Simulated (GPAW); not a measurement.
# Calculated records

```json
{"subject": "puckered SnS monolayer in an electric field", "lattice_ang": [[4.3181, -0.0, 0.0], [0.0, 4.0678, 0.0], [0.0, 0.0, 18.8603]], "atoms": [["Sn", 0.0408, 1.0, 0.4242], ["S", 0.4592, 0.5, 0.4398], ["S", 0.9592, 0.0, 0.5602], ["Sn", 0.5408, 0.5, 0.5758]], "method": "GPAW, PAW setups; slab in vacuum (and 2 further levels or steps)", "program": "GPAW 26.7.0", "settings_of_one_run": "mode pw, cutoff 400 eV, PBE, k mesh (7, 7), fermi-dirac smearing, smearing width 0.05 eV, nbands 200, dipole on, probe 5.8 Å, vac 8 Å", "cost": "10 runs, 37 min in all on 1 thread of Arm Neoverse V2, shared host (the runs of this entry)", "notes": "The layer’s cell and atoms come from the relaxation; spin-orbit coupling and temperature are left out.", "results": {"work_function_both_faces_fermi_level_placed_in_the_gap_by_the_smearing": "3.92 eV", "ionisation_energy_from_the_upper_face_highest_filled_level_on_the_mesh": "4.69 eV", "electron_affinity_from_the_upper_face_lowest_empty_kohn_sham_level_on_the_mesh": "3.15 eV", "dipole_along_the_normal": "3.1e-5 e Å, near the numerical noise", "induced_dipole_per_field": "0.521 e Å per V/Å", "out_of_plane_polarisability_per_area_alpha_eps_0_a": "5.37 Å"}}
```

[Logs are printed without paths, hosts, clocks, repeated set-up lines and the standing remarks that a program may print on its own settings, such as how far it seeks lower states.]

[Hosts, paths, dates, database ids (printed as entryN), source tags and the programs' standing remarks are cut or masked in the printed files.]
